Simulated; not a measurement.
# Current across vacuum gaps: Pt(111) / 4.75 Å vacuum / Pt(111) and others

Wanted: the decay constant and apparent barrier from a series of gaps about Pt(111) / 4.75 Å vacuum / Pt(111).

Main program and level: unnamed code; plane-wave DFT, LDA, PAW files; density and current solved under bias between two reservoirs (Landauer), atoms on ideal sites; PAW set soft_1.

Most raw output is cut from this account.

### 1. Starting point

The cell holds 22 atoms: 22 Pt. Its edges and angles: a = 2.773 Å, b = 2.773 Å, c = 64.035 Å, α = 90.0°, β = 90.0°, γ = 120.0°. It derives from Pt. Regions: left lead, 11 atoms (11 Pt); right lead, 11 atoms (11 Pt). Vacuum lies along c.

### 2. The sweep at 4.75 Å

The density is solved on a 8×8 mesh with one point along the slab's normal, since vacuum closes the cell; the transmission takes a finer 18×18 mesh, because tunnelling weighs small parts of the zone. The current is taken at 300 K, and the energy step of 0.036 eV resolves that Fermi function; the density is filled with the wider smearing of 0.1 eV, which the coarser mesh needs. The outer part of each lead acts as a reservoir.

The input, input.yaml:

```yaml
crystal:
  lattice:
    - [2.7731313745, 0.0, 0.0]
    - [-1.3865656872, 2.4016022183, 0.0]
    - [0.0, 0.0, 64.0350457142]
  atoms:
    - { symbol: Pt, position: [0.0, 0.0, 0.1093151402] }
    - { symbol: Pt, position: [0.3333333333, 0.6666666667, 0.1446747196] }
    - { symbol: Pt, position: [0.6666666667, 0.3333333333, 0.1800342991] }
    - { symbol: Pt, position: [0.0, 0.0, 0.2153938785] }
    - { symbol: Pt, position: [0.3333333333, 0.6666666667, 0.250753458] }
    - { symbol: Pt, position: [0.6666666667, 0.3333333333, 0.2861130374] }
    - { symbol: Pt, position: [0.0, 0.0, 0.3214726168] }
    - { symbol: Pt, position: [0.3333333333, 0.6666666667, 0.3568321963] }
    - { symbol: Pt, position: [0.6666666667, 0.3333333333, 0.3921917757] }
    - { symbol: Pt, position: [0.0, 0.0, 0.4275513551] }
    - { symbol: Pt, position: [0.3333333333, 0.6666666667, 0.4629109346] }
    - { symbol: Pt, position: [0.0, 0.0, 0.5370890654] }
    - { symbol: Pt, position: [0.3333333333, 0.6666666667, 0.5724486449] }
    - { symbol: Pt, position: [0.6666666667, 0.3333333333, 0.6078082243] }
    - { symbol: Pt, position: [0.0, 0.0, 0.6431678037] }
    - { symbol: Pt, position: [0.3333333333, 0.6666666667, 0.6785273832] }
    - { symbol: Pt, position: [0.6666666667, 0.3333333333, 0.7138869626] }
    - { symbol: Pt, position: [0.0, 0.0, 0.749246542] }
    - { symbol: Pt, position: [0.3333333333, 0.6666666667, 0.7846061215] }
    - { symbol: Pt, position: [0.6666666667, 0.3333333333, 0.8199657009] }
    - { symbol: Pt, position: [0.0, 0.0, 0.8553252804] }
    - { symbol: Pt, position: [0.3333333333, 0.6666666667, 0.8906848598] }
kpoints:
  mp_grid: { grid: [8, 8, 1] }
hamiltonian:
  xc: lda
  pseudopotentials: { kind: paw, paw: { folder: soft_1 }, xc_functional: pbe }
scf:
  occupations: { method: fermi_dirac, width: 0.1 }
  max_iter: 80
output:
  current_voltage:
    leads: [[4, 5], [15, 16]]
    bias: [0.6]
    kmesh: [18, 18]
    de: 0.036
    electrode_ends: [10, 11]
  write_potential: true
  write_density: true
  volumetric_format: npy
  elf: true
```

On the command line:

```bash
> dft run input.yaml --threads 4 --pin off --max-ram 15360MiB --backend cpu --events-out ev --progress --plain --runs-dir out
```

It took 3.1 min on 4 threads of Intel Xeon Platinum 8488C (Sapphire Rapids), shared host; peak memory 3.5 GiB; 11 min of CPU time.

This step gave:

| Quantity | Value |
| --- | --- |
| free energy | -269414.9992 eV |
| energy at zero smearing | -269414.3431 eV |
| Fermi energy | 16.53 eV |
| conductance at 0 V | 7.19e13 S/m² |
| conductance at 0 V per cell | 0.06183 G₀ |
| current at 0.6 V | 2.94e-6 A |
| voltage drop at 0.6 V | 0.5903 V |
| cell area | 6.660 Å² |
| I/V at the lowest positive bias, per cell | 0.06322 G₀ |

Cell area 6.660 Å². Table of current through one cell, I by bias:

```tsv
bias (V)	current through one cell, I (μA)
0.000	0
0.600	2.94
```

Curves for up to five of the biases; the window between the two Fermi levels is ±V/2. Transmission per spin, zone mean against energy, zero at the mean Fermi level; read off at these points:

```tsv
energy (eV)	0 V	0.6 V
-0.576	-	0.0879
-0.540	-	0.104
-0.504	-	0.103
-0.468	-	0.0853
-0.432	-	0.0775
-0.360	-	0.0776
-0.324	-	0.0771
-0.288	0.0866	0.0718
-0.252	0.0823	0.0728
-0.216	0.0818	0.0778
-0.180	0.0838	0.0836
-0.144	0.0920	0.0674
-0.108	0.0738	0.0619
-0.072	0.0695	0.0634
-0.036	0.0670	0.0610
0.000	0.0609	0.0583
0.036	0.0569	0.0580
0.072	0.0558	0.0587
0.108	0.0628	0.0591
0.144	0.0516	0.0611
0.180	0.0501	0.0559
0.216	0.0500	0.0550
0.252	0.0492	0.0554
0.288	0.0492	0.0537
0.324	-	0.0530
0.360	-	0.0542
0.432	-	0.0547
0.468	-	0.0546
0.504	-	0.0552
0.540	-	0.0547
0.576	-	0.0547
```

Open channels of the leads at 0 V, zone mean against energy, zero at the Fermi level:

```tsv
energy (eV)	channels left	channels right
-0.288	1.90	1.90
-0.252	1.97	1.97
-0.216	2.06	2.06
-0.180	2.06	2.06
-0.144	2.08	2.08
-0.108	1.93	1.93
-0.072	1.93	1.93
-0.036	1.91	1.91
0.000	1.91	1.91
0.036	1.80	1.80
0.072	1.76	1.76
0.108	1.68	1.68
0.144	1.44	1.44
0.180	1.29	1.29
0.216	1.23	1.23
0.252	1.21	1.21
0.288	1.05	1.05
```

The Hartree potential energy less that at 0 V, planar mean, 0.6 V by z:

```tsv
z (Å)	Hartree potential energy less that at 0 V, planar mean, 0.6 V (eV)
0.0	-0.00108
2.5	0.137
5.0	0.270
7.5	0.300
10.0	0.301
12.5	0.299
15.0	0.297
17.5	0.296
20.0	0.295
22.5	0.297
25.0	0.299
27.5	0.298
30.0	0.293
32.5	-0.121
35.0	-0.290
37.5	-0.294
40.0	-0.294
42.5	-0.293
45.0	-0.295
47.5	-0.296
50.0	-0.299
52.5	-0.299
55.0	-0.299
57.5	-0.299
60.0	-0.223
62.5	-0.0859
```

ELF in the ca plane at fractional y = 0.667, with atoms of Pt within 0.2 Å of it. It is the smooth field of the valence electrons, not physical close to the nuclei.

Ten even steps from '0' (0.00) to '9' (0.59), each cell a mean:
```
65445676434444334776444577533444443110000000
65445676434444334776444577533445443110000000
54444554444665444565444555434566543210000000
43333444447998644444333444345899854210000000
33223444458999744443222344346999974210000000
33223444458999744443222344346999974210000000
43333444447998644444323444345899864210000000
54444554445676444555434555444567643210000000
```
Columns run along c (16.0 Å, from fractional 0.72 to 0.97 of the cell), rows up along a (2.8 Å). Atoms in or near the plane, at fractional coordinates: Pt at (0.78, 0.33), Pt at (0.89, 0.33).

Valence density in the ca plane at fractional y = 0.667, with atoms of Pt within 0.2 Å of it. It is the smooth field of the valence electrons, not physical close to the nuclei.

Ten steps, logarithmic in the rise over the least value, from '0' (0 e/Å³) to '9' (10 e/Å³), each cell a mean:
```
64334665322333224565433566432333321000000000
64334665322333224565433566432333321000000000
53334554334565333454323454333455421000000000
33223333336887533333222333334788742000000000
22122222347999632222212222235899852100000000
22122222347999632222212222235899852100000000
32223333346888532333222333334788742000000000
43234554334665333444323454333466431000000000
```
Columns run along c (16.0 Å, from fractional 0.72 to 0.97 of the cell), rows up along a (2.8 Å). Atoms in or near the plane, at fractional coordinates: Pt at (0.78, 0.33), Pt at (0.89, 0.33).

Electrostatic potential energy in the ca plane at fractional y = 0.667, with atoms of Pt within 0.2 Å of it. With pseudopotentials it is smooth inside the atoms' cores, unlike the true potential.

Ten even steps from '0' (-51 eV) to '9' (23 eV), each cell a mean:
```
57887557899889998646898655799988999999999999
57887557899889998645898655799988999999999999
78998778998657898767899867899766799999999999
89999889985112689888999988998411389999999999
99999999972000489999999999996100169999999999
99999999972000489999999999996100169999999999
89999889984102689888999988997311379999999999
78998778998556898777899877898755799999999999
```
Columns run along c (16.0 Å, from fractional 0.72 to 0.97 of the cell; values clipped at the 3rd and 97th percentile), rows up along a (2.8 Å). Atoms in or near the plane, at fractional coordinates: Pt at (0.78, 0.33), Pt at (0.89, 0.33).

I/V at 0.6 V is 0.06322 G0 per cell.

By hand: at 0.6 V the transmission averages 0.0632 per spin between −V/2 and V/2, so I ≈ G0 T V = 7.748×10⁻⁵ S × 0.0632 × 0.6 V = 2.9e-6 A, against 2.9e-6 A from the program's sum.

### 3. The sweep at 6.5 Å, gap 6.5 A, plane to plane

The electrodes are moved to 6.5 Å; the physical settings stay.

The cell differs from the one that the last finished run ended in (c 64.035 → 65.785 Å).

The input, input.yaml:

```yaml
crystal:
  lattice:
    - [2.7731313745, 0.0, 0.0]
    - [-1.3865656872, 2.4016022183, 0.0]
    - [0.0, 0.0, 65.7850457142]
  atoms:
    - { symbol: Pt, position: [0.0, 0.0, 0.1064071617] }
    - { symbol: Pt, position: [0.3333333333, 0.6666666667, 0.1408261131] }
    - { symbol: Pt, position: [0.6666666667, 0.3333333333, 0.1752450644] }
    - { symbol: Pt, position: [0.0, 0.0, 0.2096640157] }
    - { symbol: Pt, position: [0.3333333333, 0.6666666667, 0.244082967] }
    - { symbol: Pt, position: [0.6666666667, 0.3333333333, 0.2785019183] }
    - { symbol: Pt, position: [0.0, 0.0, 0.3129208696] }
    - { symbol: Pt, position: [0.3333333333, 0.6666666667, 0.347339821] }
    - { symbol: Pt, position: [0.6666666667, 0.3333333333, 0.3817587723] }
    - { symbol: Pt, position: [0.0, 0.0, 0.4161777236] }
    - { symbol: Pt, position: [0.3333333333, 0.6666666667, 0.4505966749] }
    - { symbol: Pt, position: [0.0, 0.0, 0.5494033251] }
    - { symbol: Pt, position: [0.3333333333, 0.6666666667, 0.5838222764] }
    - { symbol: Pt, position: [0.6666666667, 0.3333333333, 0.6182412277] }
    - { symbol: Pt, position: [0.0, 0.0, 0.652660179] }
    - { symbol: Pt, position: [0.3333333333, 0.6666666667, 0.6870791304] }
    - { symbol: Pt, position: [0.6666666667, 0.3333333333, 0.7214980817] }
    - { symbol: Pt, position: [0.0, 0.0, 0.755917033] }
    - { symbol: Pt, position: [0.3333333333, 0.6666666667, 0.7903359843] }
    - { symbol: Pt, position: [0.6666666667, 0.3333333333, 0.8247549356] }
    - { symbol: Pt, position: [0.0, 0.0, 0.8591738869] }
    - { symbol: Pt, position: [0.3333333333, 0.6666666667, 0.8935928383] }
kpoints:
  mp_grid: { grid: [8, 8, 1] }
hamiltonian:
  xc: lda
  pseudopotentials: { kind: paw, paw: { folder: soft_1 }, xc_functional: pbe }
scf:
  occupations: { method: fermi_dirac, width: 0.1 }
  max_iter: 80
output:
  current_voltage:
    leads: [[4, 5], [15, 16]]
    bias: [0.6]
    kmesh: [18, 18]
    de: 0.036
    electrode_ends: [10, 11]
  write_potential: true
  write_density: true
  volumetric_format: npy
```

Elapsed: 2.9 min, on 4 threads; peak memory 3.3 GiB; 10 min of CPU time.

Numbers from this step:

- free energy: -269414.9458 eV
- energy at zero smearing: -269414.2890 eV
- Fermi energy: 15.93 eV
- conductance at 0 V: 1.29e12 S/m²
- conductance at 0 V per cell: 0.001109 G₀
- current at 0.6 V: 6.09e-8 A
- voltage drop at 0.6 V: 0.5991 V
- I/V at the lowest positive bias, per cell: 0.001310 G₀

Cell area 6.660 Å². Current through one cell, I against bias:

```tsv
bias (V)	current through one cell, I (nA)
0.000	0
0.600	60.9
```

I/V at 0.6 V is 0.001310 G0 per cell, against 0.06322 at 4.75 Å.

### 4. The sweep at 3.25 Å, gap 3.25 A, plane to plane

The gap changes to 3.25 Å.

The cell differs from the one that the last finished run ended in (c 65.785 → 62.535 Å).

input.yaml, the sections that differ from step 3:

```yaml
crystal:
  lattice:
    - [2.7731313745, 0.0, 0.0]
    - [-1.3865656872, 2.4016022183, 0.0]
    - [0.0, 0.0, 62.5350457142]
  atoms:
    - { symbol: Pt, position: [0.0, 0.0, 0.1119372333] }
    - { symbol: Pt, position: [0.3333333333, 0.6666666667, 0.148144967] }
    - { symbol: Pt, position: [0.6666666667, 0.3333333333, 0.1843527008] }
    - { symbol: Pt, position: [0.0, 0.0, 0.2205604345] }
    - { symbol: Pt, position: [0.3333333333, 0.6666666667, 0.2567681683] }
    - { symbol: Pt, position: [0.6666666667, 0.3333333333, 0.2929759021] }
    - { symbol: Pt, position: [0.0, 0.0, 0.3291836358] }
    - { symbol: Pt, position: [0.3333333333, 0.6666666667, 0.3653913696] }
    - { symbol: Pt, position: [0.6666666667, 0.3333333333, 0.4015991033] }
    - { symbol: Pt, position: [0.0, 0.0, 0.4378068371] }
    - { symbol: Pt, position: [0.3333333333, 0.6666666667, 0.4740145708] }
    - { symbol: Pt, position: [0.0, 0.0, 0.5259854292] }
    - { symbol: Pt, position: [0.3333333333, 0.6666666667, 0.5621931629] }
    - { symbol: Pt, position: [0.6666666667, 0.3333333333, 0.5984008967] }
    - { symbol: Pt, position: [0.0, 0.0, 0.6346086304] }
    - { symbol: Pt, position: [0.3333333333, 0.6666666667, 0.6708163642] }
    - { symbol: Pt, position: [0.6666666667, 0.3333333333, 0.7070240979] }
    - { symbol: Pt, position: [0.0, 0.0, 0.7432318317] }
    - { symbol: Pt, position: [0.3333333333, 0.6666666667, 0.7794395655] }
    - { symbol: Pt, position: [0.6666666667, 0.3333333333, 0.8156472992] }
    - { symbol: Pt, position: [0.0, 0.0, 0.851855033] }
    - { symbol: Pt, position: [0.3333333333, 0.6666666667, 0.8880627667] }
# kpoints, hamiltonian, scf, output: as in step 3
```

The job ended after 3.1 min (4 threads; peak memory 3.1 GiB).

This step gave:

- free energy: -269415.5529 eV
- energy at zero smearing: -269414.8970 eV
- Fermi energy: 17.07 eV
- conductance at 0 V: 8.82e14 S/m²
- conductance at 0 V per cell: 0.7579 G₀
- current at 0.6 V: 2.71e-5 A
- voltage drop at 0.6 V: 0.4880 V
- I/V at the lowest positive bias, per cell: 0.5822 G₀

Cell area 6.660 Å². Table of current through one cell, I by bias:

```tsv
bias (V)	current through one cell, I (μA)
0.000	0
0.600	27.1
```

I/V at 0.6 V is 0.5822 G0 per cell, against 0.001310 at 6.5 Å. The conductance at 0 V is 1.3 times that: the 0 V transmission averaged over ±0.3 eV is 0.72; the step from there to 0.58 is the change of the transmission under bias.

By hand for the two widest gaps: β = ln(0.0632/0.00131) / (6.5 − 4.75) Å = 2.22 Å⁻¹, and ħ²β²/8m = 0.9525 eV Å² × β² = 4.67 eV.

### 5. The ladder

Times are for 4 threads of Intel Xeon Platinum 8488C (Sapphire Rapids), shared host. The runs compared:

```tsv
no.	gap (A, plane to plane)	I/V at the lowest positive bias, per cell (G₀)	current at 0.6 V (A)	time	memory (GiB)
1	3.25	0.5822	2.71e-5	3.1 min	3.1
2	4.75	0.06322	2.94e-6	3.1 min	3.5
3	6.5	0.001310	6.09e-8	2.9 min	3.3
```

The runs together. Table of transmission per spin at 0 V, zone mean by energy, zero at the Fermi level:

```tsv
energy (eV)	3.25	4.75	6.5
-0.288	0.914	0.0866	0.00134
-0.252	0.896	0.0823	0.00131
-0.216	0.906	0.0818	0.00132
-0.180	0.915	0.0838	0.00137
-0.144	0.858	0.0920	0.00118
-0.108	0.845	0.0738	0.00120
-0.072	0.806	0.0695	0.00120
-0.036	0.801	0.0670	0.00122
0.000	0.760	0.0609	0.00106
0.036	0.726	0.0569	0.00103
0.072	0.701	0.0558	0.00105
0.108	0.679	0.0628	0.00116
0.144	0.608	0.0516	0.00107
0.180	0.528	0.0501	0.00108
0.216	0.486	0.0500	0.00111
0.252	0.461	0.0492	0.00114
0.288	0.426	0.0492	0.00117
```

### 6. Summary of results

| Property | Result |
| --- | --- |
| I/V at 0.6 V, gap 3.25 Å | 0.5822 G0 per cell |
| I/V at 0.6 V, gap 4.75 Å | 0.06322 G0 per cell |
| I/V at 0.6 V, gap 6.5 Å | 0.001310 G0 per cell |
| decay constant β over all gaps | 1.89 Å⁻¹ |
| decay constant β between the two widest gaps | 2.22 Å⁻¹ |
| apparent barrier ħ²β²/8m from the widest gaps | 4.67 eV |

In words: Between the two widest gaps the current (at 0.6 V) falls by a factor of 9.2 per ångström (β = 2.2 Å⁻¹), an apparent barrier of 4.7 eV. The gaps are counted from plane to plane of nuclei. Over all gaps β is 1.9 Å⁻¹, lower, since the current saturates towards contact (0.58 G0 per cell at 3.25 Å). An apparent barrier under the work function is expected while the two surface potentials overlap. The conductance at 0 V is 1.3 times I/V at 3.25 Å. At 3.25 Å the 0 V transmission averaged over ±0.3 eV is 0.72; the step from there to 0.58 is the change of the transmission under bias. The decay is taken from the current. At 0.6 V the share of the bias that falls between the cuts in the two leads rises from 81 % at 3.25 Å to 99.9 % at 6.5 Å. On every other k-point the current at 6.5 Å differs by up to 22 % (at 0.6 V), so the mesh isn't converged. Spin-orbit coupling is left out, which matters for Pt.

[Logs are printed without paths, hosts, clocks, repeated set-up lines and the standing remarks that a program may print on its own settings, such as how far it seeks lower states.]

[Hosts, paths, dates, database ids (printed as entryN), source tags and the programs' standing remarks are cut or masked in the printed files.]
